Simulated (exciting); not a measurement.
# Electron–core-hole interaction in the F K spectrum of LiTaF6

How far do the exchange and direct terms reshape the F K edge of LiTaF6?

Calculated with exciting sodium; X-ray absorption, core-level Bethe-Salpeter equation, exchange and statically screened direct term, Tamm-Dancoff, all-electron LAPW+lo LDA.

### Step 1. The starting structure

It takes space group R-3 (No. 148, trigonal). The conventional cell has a = 5.169 Å, b = 5.169 Å, c = 13.578 Å, α = 90.00°, β = 90.00°, γ = 120.00°. Ta has 6 F at 1.91 Å nearest. Nearest to F lie 1 Ta at 1.91 Å and 1 Li at 1.99 Å. Li has 6 F at 1.99 Å nearest. Farther neighbours and most contacts between anions are not listed.

Coordinates:

```xyz
8
Lattice="2.5847 1.4923 4.5260 -2.5847 1.4923 4.5260 0.0000 -2.9845 4.5260" Properties=species:S:1:pos:R:3 pbc="T T T"
Ta    0.0000    0.0000    0.0000
F    -0.5461   -1.5219    5.6302
F     1.5911    0.2880    5.6302
F    -1.0449    1.2339    5.6302
F     0.5461    1.5219    7.9478
F    -1.5911   -0.2880    7.9478
F     1.0449   -1.2339    7.9478
Li    0.0000    0.0000    6.7890
```

Differences between curves are given as r.m.s. difference over r.m.s. height.

### Step 2. Ground state

The species files are the program's own, with muffin-tin radii set in the input.

input.xml reads:

```
<input>
  <title>LiTaF6</title>
  <structure speciespath="." autormt="false" epslat="1.0e-5">
    <crystal>
      <basevect>4.8843149347 2.8199605423 8.5529030525</basevect>
      <basevect>-4.8843149347 2.8199605423 8.5529030525</basevect>
      <basevect>0.0000000000 -5.6399210848 8.5529030525</basevect>
    </crystal>
    <species speciesfile="Ta.xml" rmt="2.032">
      <atom coord="0.0000000000 0.0000000000 0.0000000000"/>
    </species>
    <species speciesfile="F.xml" rmt="1.473">
      <atom coord="0.1390261900 0.3503290300 0.7546093500"/>
      <atom coord="0.7546093500 0.1390261900 0.3503290300"/>
      <atom coord="0.3503290300 0.7546093500 0.1390261900"/>
      <atom coord="0.8609738100 0.6496709700 0.2453906500"/>
      <atom coord="0.2453906500 0.8609738100 0.6496709700"/>
      <atom coord="0.6496709700 0.2453906500 0.8609738100"/>
    </species>
    <species speciesfile="Li.xml" rmt="2.136">
      <atom coord="0.5000000000 0.5000000000 0.5000000000"/>
    </species>
  </structure>
  <groundstate do="fromscratch" xctype="LDA_PW" ngridk="3 3 3" rgkmax="6.5" gmaxvr="14" nempty="8" swidth="0.001" maxscl="100" epsengy="1e-5"/>
</input>
```

Command:

```console
> OMP_NUM_THREADS=1 mpirun -n 4 exciting
```

Numbers of over 12 decimals in the logs are rounded to 6 here.

The program printed:

```text
EXCITING SODIUM started
********************************************************************************
* Ground-state run starting from atomic densities                              *
********************************************************************************
+ Starting initialization                                                      +
[... lattice and species ...]
 Spin treatment                             :    spin-unpolarised
 Number of Bravais lattice symmetries       :      12
[...]
+ Self-consistent loop stopped                                                 +
 STATE.OUT is written
********************************************************************************
* Groundstate module stopped                                                   *
********************************************************************************
 Total time spent (seconds)                 :       117.40
- CAUTION! Warnings have been written in file WARNING.OUT !                    -
| EXCITING SODIUM stopped                                                      =
[key lines of the parts left out:]
Total energy                               :    -16220.90716768
Fermi energy                               :         0.03839090
```

It took 2 min on 4 MPI ranks of Arm Neoverse V1, shared host.

The warnings file holds hints only, no warning.

The mesh shows a gap of 6.43 eV. Core levels (Dirac, from the valence top):

```
atom  level  energy (eV)
  Ta  3s1/2      -2636.7
  Ta  3p1/2      -2410.4
  Ta  3p3/2      -2137.3
  Ta  3d3/2      -1754.1
  Ta  3d5/2      -1694.5
  Ta  4s1/2       -531.2
  Ta  4p1/2       -438.0
  Ta  4p3/2       -374.9
  Ta  4d3/2       -221.4
  Ta  4d5/2       -209.8
   F  1s1/2       -647.0
```

### Step 3. A richer basis for the empty states

Each species file gets more local orbitals, built from u and its energy derivative at 0.15 Ha and u at 0.9 Ha.

input.xml is that of step 2.

SPECIES.xml, added lines reads:

```
<lo l="L">  <!-- L = 0, 1, 2, and 3 from Cs on -->
  <wf matchingOrder="0" trialEnergy="0.1500" searchE="false"/>
  <wf matchingOrder="1" trialEnergy="0.1500" searchE="false"/>
  <wf matchingOrder="0" trialEnergy="0.9000" searchE="false"/>
</lo>
```

Command:

```console
> OMP_NUM_THREADS=1 mpirun -n 4 exciting
```

The program printed:

```text
EXCITING SODIUM started
********************************************************************************
* Ground-state run starting from atomic densities                              *
********************************************************************************
+ Starting initialization                                                      +
[... lattice and species ...]
 Spin treatment                             :    spin-unpolarised
 Number of Bravais lattice symmetries       :      12
[...]
+ Self-consistent loop stopped                                                 +
 STATE.OUT is written
********************************************************************************
* Groundstate module stopped                                                   *
********************************************************************************
 Total time spent (seconds)                 :       135.82
- CAUTION! Warnings have been written in file WARNING.OUT !                    -
| EXCITING SODIUM stopped                                                      =
[key lines of the parts left out:]
Total energy                               :    -16220.91199743
Fermi energy                               :         0.03935364
```

It took 2.3 min on 4 MPI ranks.

Against the first ground state the total energy moves by -16 meV an atom and the gap by 0.00 eV.

### Step 4. Screening, kernels and BSE for F atom 2

The absorber has 1 Ta at 1.91 Å and 1 Li at 1.99 Å (bent, 147°, site symmetry 1).

input.xml: that of step 3 with these lines changed.

```diff
@@ -23,3 +23,20 @@
   </structure>
-  <groundstate do="fromscratch" xctype="LDA_PW" ngridk="3 3 3" rgkmax="6.5" gmaxvr="14" nempty="8" swidth="0.001" maxscl="100" epsengy="1e-5"/>
+  <groundstate do="skip" xctype="LDA_PW" ngridk="3 3 3" rgkmax="6.5" gmaxvr="14" nempty="8" swidth="0.001" maxscl="100" epsengy="1e-5"/>
+  <xs xstype="BSE" ngridk="3 3 3" ngridq="3 3 3" vkloff="0.097 0.273 0.493" rgkmax="6.5" nempty="45" gqmax="3" lmaxapwwf="5" lmaxemat="2" broad="0.01654" tevout="true">
+    <energywindow intv="23.565 25.182" points="439"/>
+    <screening screentype="full" nempty="72"/>
+    <BSE xas="true" xasspecies="2" xasatom="1" xasedge="K" bsetype="singlet" nstlxas="1 41"/>
+    <qpointset>
+      <qpoint>0 0 0</qpoint>
+    </qpointset>
+    <plan>
+      <doonly task="xsgeneigvec"/>
+      <doonly task="writepmatxs"/>
+      <doonly task="scrgeneigvec"/>
+      <doonly task="scrwritepmat"/>
+      <doonly task="screen"/>
+      <doonly task="scrcoulint"/>
+      <doonly task="exccoulint"/>
+    </plan>
+  </xs>
 </input>
```

input.xml for the last start (plan only) reads:

```
  <plan>
    <doonly task="bse"/>
  </plan>
```

Command:

```console
> OMP_NUM_THREADS=1 mpirun -n 4 exciting
> OMP_NUM_THREADS=4 exciting
```

The program printed:

```text
| EXCITING SODIUM started for task xsgeneigvec ( 301)                          =
One-shot GS runs for BSE calculations
One-shot GS runs for k+qmt/2 grids
Info(xsgeneigvec): Generating eigenvectors for Q-point      1
Info(xsgeneigvec): Generation of eigenvectors finished
| EXCITING SODIUM started for task writepmatxs ( 320)                          =
Info(writepmatxs): Momentum matrix elements finished
| EXCITING SODIUM started for task scrgeneigvec ( 401)                         =
One-shot GS runs for BSE calculations
One-shot GS runs for k+qmt/2 grids
[...]
Info(setup_bse_block): Setting up RR part of hamiltonian
Info(setup_bse_block): Singlet spin state
Info(bse): Diagonalizing RR Hamiltonian (TDA)
Info(bse): Invoking Lapack routine ZHEEVR
      2214 eigen solutions found in the interval:
         i1=       1 i2=    2214
Info(bse): Writing excition energies and oscillator strengths to text file.
Info(makespectrum_dist): Making spectrum using formula for coupling with time reversed AR basis.
Info(makespectrum_dist): Using formalism for vanishing momentum transfer.
Info(writederived): Writing quantities derived from the macroscopic dielectric function.
Info(bselauncher): Spectrum finished for iqmt=  1
Info(bselauncher): All done for BSE type singlet
```

Wall time 16 min (4 MPI ranks).

Wall time by task: xsgeneigvec 29 s, writepmatxs 9.5 s, scrgeneigvec 26 s, scrwritepmat 9.4 s, screen 3.8 min, scrcoulint 4.6 min, exccoulint 6.4 min, bse 8.5 s.

The F K spectrum of F atom 2 (energy from the Kohn–Sham onset, core level to the lowest empty state found on the meshes used, 653.23 eV; the shifted mesh sets it, since it comes nearer the band minimum than the ground-state mesh; Im ε scaled to the maximum of the singlet run; cut below the end of the band set):

```
E (eV)  isotropic  ε ⊥ c  ε ∥ c
  -8.0       0.02   0.02   0.02
  -7.5       0.03   0.03   0.03
  -7.0       0.03   0.03   0.03
  -6.5       0.05   0.05   0.05
  -6.0       0.07   0.07   0.07
  -5.5       0.13   0.13   0.13
  -5.0       0.28   0.28   0.28
  -4.5       0.79   0.79   0.79
  -4.0       0.74   0.74   0.75
  -3.5       0.27   0.27   0.28
  -3.0       0.14   0.14   0.14
  -2.5       0.10   0.10   0.10
  -2.0       0.09   0.09   0.09
  -1.5       0.12   0.12   0.12
  -1.0       0.19   0.19   0.19
  -0.5       0.43   0.43   0.43
   0.0       0.59   0.59   0.59
   0.5       0.37   0.37   0.36
   1.0       0.29   0.29   0.28
   1.5       0.31   0.31   0.29
   2.0       0.39   0.39   0.39
   2.5       0.44   0.43   0.45
   3.0       0.43   0.45   0.41
   3.5       0.42   0.43   0.39
   4.0       0.41   0.42   0.38
   4.5       0.43   0.44   0.41
   5.0       0.49   0.49   0.49
   5.5       0.52   0.52   0.50
   6.0       0.53   0.53   0.54
   6.5       0.50   0.49   0.52
   7.0       0.50   0.48   0.54
   7.5       0.48   0.45   0.54
   8.0       0.43   0.39   0.49
   8.5       0.35   0.32   0.42
   9.0       0.30   0.28   0.33
   9.5       0.24   0.25   0.23
  10.0       0.20   0.20   0.19
  10.5       0.17   0.17   0.17
  11.0       0.16   0.16   0.17
  11.5       0.16   0.15   0.16
  12.0       0.15   0.16   0.15
  12.5       0.16   0.17   0.13
  13.0       0.16   0.19   0.12
  13.5       0.16   0.18   0.11
  14.0       0.16   0.19   0.11
  14.5       0.15   0.18   0.10
  15.0       0.14   0.16   0.10
  15.5       0.13   0.14   0.11
  16.0       0.13   0.14   0.12
  16.5       0.12   0.13   0.11
  17.0       0.12   0.12   0.11
  17.5       0.11   0.10   0.12
  18.0       0.11   0.10   0.12
  18.5       0.11   0.10   0.12
  19.0       0.12   0.11   0.13
  19.5       0.11   0.10   0.11
  20.0       0.10   0.10   0.10
  20.5       0.11   0.10   0.11
  21.0       0.12   0.12   0.13
  21.5       0.13   0.12   0.13
  22.0       0.12   0.13   0.12
  22.5       0.13   0.13   0.12
```

Maxima (height): -4.3 eV (1.00), -0.2 eV (0.64), 2.5 eV (0.44), 5.8 eV (0.54) and 13.1 eV (0.16).

The Hamiltonian has 2214 rows. The lowest groups of eigenvalues and the brightest ones, on the scale above. Core spinors bring spin-forbidden partners, so dark means forbidden by spin or by symmetry, and the shifted mesh splits states that symmetry would keep together:

```
energy (eV)  states within 10 meV  relative strength
     -4.298                     1               dark
     -4.285                     1               dark
     -4.274                     1               0.87
     -4.261                     1               0.87
     -3.476                     2             1.9e-4
     -1.343                     2             0.0025
     -0.167                     1               1.00
      0.682                     2               0.25
      2.410                     2               0.15
      5.640                     2              0.098
      5.867                     2               0.11
```

### Step 5. Independent particles

input.xml: that of step 4 with these lines changed.

```diff
@@ -27,3 +27,3 @@
     <screening screentype="full" nempty="72"/>
-    <BSE xas="true" xasspecies="2" xasatom="1" xasedge="K" bsetype="singlet" nstlxas="1 41"/>
+    <BSE xas="true" xasspecies="2" xasatom="1" xasedge="K" bsetype="IP" nstlxas="1 41"/>
     <qpointset>
@@ -32,9 +32,3 @@
     <plan>
-      <doonly task="xsgeneigvec"/>
-      <doonly task="writepmatxs"/>
-      <doonly task="scrgeneigvec"/>
-      <doonly task="scrwritepmat"/>
-      <doonly task="screen"/>
-      <doonly task="scrcoulint"/>
-      <doonly task="exccoulint"/>
+      <doonly task="bse"/>
     </plan>
```

Command:

```console
> OMP_NUM_THREADS=4 exciting
```

The program printed:

```text
| EXCITING SODIUM started for task bse ( 445)                                  =
Info(bselauncher): Init time:    1.364634
Info(bselauncher): Setting up and diagonalizing BSE Hamiltonian.
Info(bselauncher): Using momentum transfer vectors from list :   1 to  1
Info(bselauncher): Distributing qmt-points over   1 processes.
Info(bselauncher): BSE type: IP
Info(bselauncher): Momentum transfer list index: iqmt=  1
Info(bselauncher): Momentum transfer: vqmtl=   0.000   0.000   0.000
Info(bse): Inspecting occupations...
Info(setranges_modxs): Number of non-reduced k-points:       27
[...]
highest unoccupied state:  77
  Opening gap with a scissor of:      0.000/H      0.000/eV
Info(select_transitions): Number of participating transitions:    2214
Info(bse): Selecting transitions...
Info(bse):bsegap (eV):   653.228510
Info(bse): IP requested, nothing much to do
Info(bse): Writing excition energies and oscillator strengths to text file.
Info(makespectrum_dist): Making spectrum using formula for coupling with time reversed AR basis.
Info(makespectrum_dist): Using formalism for vanishing momentum transfer.
Info(writederived): Writing quantities derived from the macroscopic dielectric function.
Info(bselauncher): Spectrum finished for iqmt=  1
Info(bselauncher): All done for BSE type IP
```

Wall time 3 s (4 threads).

Maxima (height): 0.1 eV (0.76), 4.8 eV (0.50), 10.2 eV (0.59), 11.5 eV (0.59) and 17.2 eV (0.24); 1 lower ones aren't listed. Against the singlet run the r.m.s. difference is 74 %. Moving the earlier curve by +4.4 eV leaves 24 %. The highest maximum lies at 0.1 eV (0.76), against -4.3 eV (1.00).

### Step 6. Exchange alone

input.xml: that of step 5 with these lines changed.

```diff
@@ -27,3 +27,3 @@
     <screening screentype="full" nempty="72"/>
-    <BSE xas="true" xasspecies="2" xasatom="1" xasedge="K" bsetype="IP" nstlxas="1 41"/>
+    <BSE xas="true" xasspecies="2" xasatom="1" xasedge="K" bsetype="RPA" nstlxas="1 41"/>
     <qpointset>
```

Command:

```console
> OMP_NUM_THREADS=4 exciting
```

The program printed:

```text
| EXCITING SODIUM started for task bse ( 445)                                  =
Info(bselauncher): Init time:    1.380173
Info(bselauncher): Setting up and diagonalizing BSE Hamiltonian.
Info(bselauncher): Using momentum transfer vectors from list :   1 to  1
Info(bselauncher): Distributing qmt-points over   1 processes.
Info(bselauncher): BSE type: RPA
Info(bselauncher): Momentum transfer list index: iqmt=  1
Info(bselauncher): Momentum transfer: vqmtl=   0.000   0.000   0.000
Info(bse): Inspecting occupations...
Info(setranges_modxs): Number of non-reduced k-points:       27
[...]
Info(setup_bse_block): Setting up RR part of hamiltonian
Info(setup_bse_block): Using RPA approximation
Info(bse): Diagonalizing RR Hamiltonian (TDA)
Info(bse): Invoking Lapack routine ZHEEVR
      2214 eigen solutions found in the interval:
         i1=       1 i2=    2214
Info(bse): Writing excition energies and oscillator strengths to text file.
Info(makespectrum_dist): Making spectrum using formula for coupling with time reversed AR basis.
Info(makespectrum_dist): Using formalism for vanishing momentum transfer.
Info(writederived): Writing quantities derived from the macroscopic dielectric function.
Info(bselauncher): Spectrum finished for iqmt=  1
Info(bselauncher): All done for BSE type RPA
```

Elapsed: 9 s, on 4 threads.

Maxima (height): 0.1 eV (0.75), 4.9 eV (0.49), 10.2 eV (0.59), 11.5 eV (0.60) and 17.2 eV (0.24); 1 lower ones aren't listed. The spectrum differs from the independent-particle run by 2 % r.m.s.

### Step 7. Another input

In this try the input is made faulty on purpose, to show what that does.

input.xml: that of step 6 with these lines changed.

```diff
@@ -24,6 +24,6 @@
   <groundstate do="skip" xctype="LDA_PW" ngridk="3 3 3" rgkmax="6.5" gmaxvr="14" nempty="8" swidth="0.001" maxscl="100" epsengy="1e-5"/>
-  <xs xstype="BSE" ngridk="3 3 3" ngridq="3 3 3" vkloff="0.097 0.273 0.493" rgkmax="6.5" nempty="45" gqmax="3" lmaxapwwf="5" lmaxemat="2" broad="0.01654" tevout="true">
+  <xs xstype="BSE" ngridk="3 3 3" ngridq="3 3 3" vkloff="0.097 0.273 0.493" rgkmax="6.5" nempty="7" gqmax="3" lmaxapwwf="5" lmaxemat="2" broad="0.01654" tevout="true">
     <energywindow intv="23.565 25.182" points="439"/>
     <screening screentype="full" nempty="72"/>
-    <BSE xas="true" xasspecies="2" xasatom="1" xasedge="K" bsetype="RPA" nstlxas="1 41"/>
+    <BSE xas="true" xasspecies="2" xasatom="1" xasedge="K" bsetype="singlet" nstlxas="1 3"/>
     <qpointset>
@@ -32,3 +32,5 @@
     <plan>
-      <doonly task="bse"/>
+      <doonly task="writepmatxs"/>
+      <doonly task="scrcoulint"/>
+      <doonly task="exccoulint"/>
     </plan>
```

input.xml for the last start (plan only) reads:

```
  <plan>
    <doonly task="bse"/>
  </plan>
```

Command:

```console
> OMP_NUM_THREADS=1 mpirun -n 4 exciting
> OMP_NUM_THREADS=4 exciting
```

The program printed:

```text
| EXCITING SODIUM started for task writepmatxs ( 320)                          =
Info(writepmatxs): Momentum matrix elements finished
| EXCITING SODIUM started for task scrcoulint ( 440)                           =
Info(scrcoulintlauncher): Setting up screened Coulomb interaction matrix W.
Info(scrcoulintlauncher): Using momentum transfer vectors from list :   1 to  1
Info(scrcoulintlauncher): Calculating screened Coulomb interaction matrix W
Info(scrcoulintlauncher): Momentum transfer list index: iqmt=  1
[...]
Info(setup_bse_block): Setting up RR part of hamiltonian
Info(setup_bse_block): Singlet spin state
Info(bse): Diagonalizing RR Hamiltonian (TDA)
Info(bse): Invoking Lapack routine ZHEEVR
       162 eigen solutions found in the interval:
         i1=       1 i2=     162
Info(bse): Writing excition energies and oscillator strengths to text file.
Info(makespectrum_dist): Making spectrum using formula for coupling with time reversed AR basis.
Info(makespectrum_dist): Using formalism for vanishing momentum transfer.
Info(writederived): Writing quantities derived from the macroscopic dielectric function.
Info(bselauncher): Spectrum finished for iqmt=  1
Info(bselauncher): All done for BSE type singlet
```

Wall time 1.8 min (4 MPI ranks).

The input has a fault: far too few conduction bands in the BSE. The spectrum differs from the singlet run by 87 % r.m.s. The highest maximum lies at -4.2 eV (0.75), against -4.3 eV (1.00). The first bright state moves from -4.27 to -4.20 eV. Transitions to the missing bands are absent and can't mix into the lines that are left.

```
E (eV)  first run  this run
  -8.0       0.02      0.01
  -7.0       0.03      0.02
  -6.0       0.07      0.04
  -5.0       0.28      0.18
  -4.0       0.74      0.64
  -3.0       0.14      0.09
  -2.0       0.09      0.03
  -1.0       0.19      0.02
   0.0       0.59      0.01
   1.0       0.29      0.01
   2.0       0.39      0.00
   3.0       0.43      0.00
   4.0       0.41      0.00
   5.0       0.49      0.00
   6.0       0.53      0.00
   7.0       0.50      0.00
   8.0       0.43      0.00
   9.0       0.30      0.00
  10.0       0.20      0.00
  11.0       0.16      0.00
  12.0       0.15      0.00
  13.0       0.16      0.00
  14.0       0.16      0.00
  15.0       0.14      0.00
  16.0       0.13      0.00
  17.0       0.12      0.00
  18.0       0.11      0.00
  19.0       0.12      0.00
  20.0       0.10      0.00
  21.0       0.12      0.00
  22.0       0.12      0.00
```

[end of part 1 of 2]

[Banner, clock and machine lines of the logs are left out without a mark of their own.]

[Logs are printed without paths, hosts, clocks, repeated set-up lines and the standing remarks that a program may print on its own settings, such as how far it seeks lower states.]

[Hosts, paths, dates, database ids (printed as entryN), source tags and the programs' standing remarks are cut or masked in the printed files.]
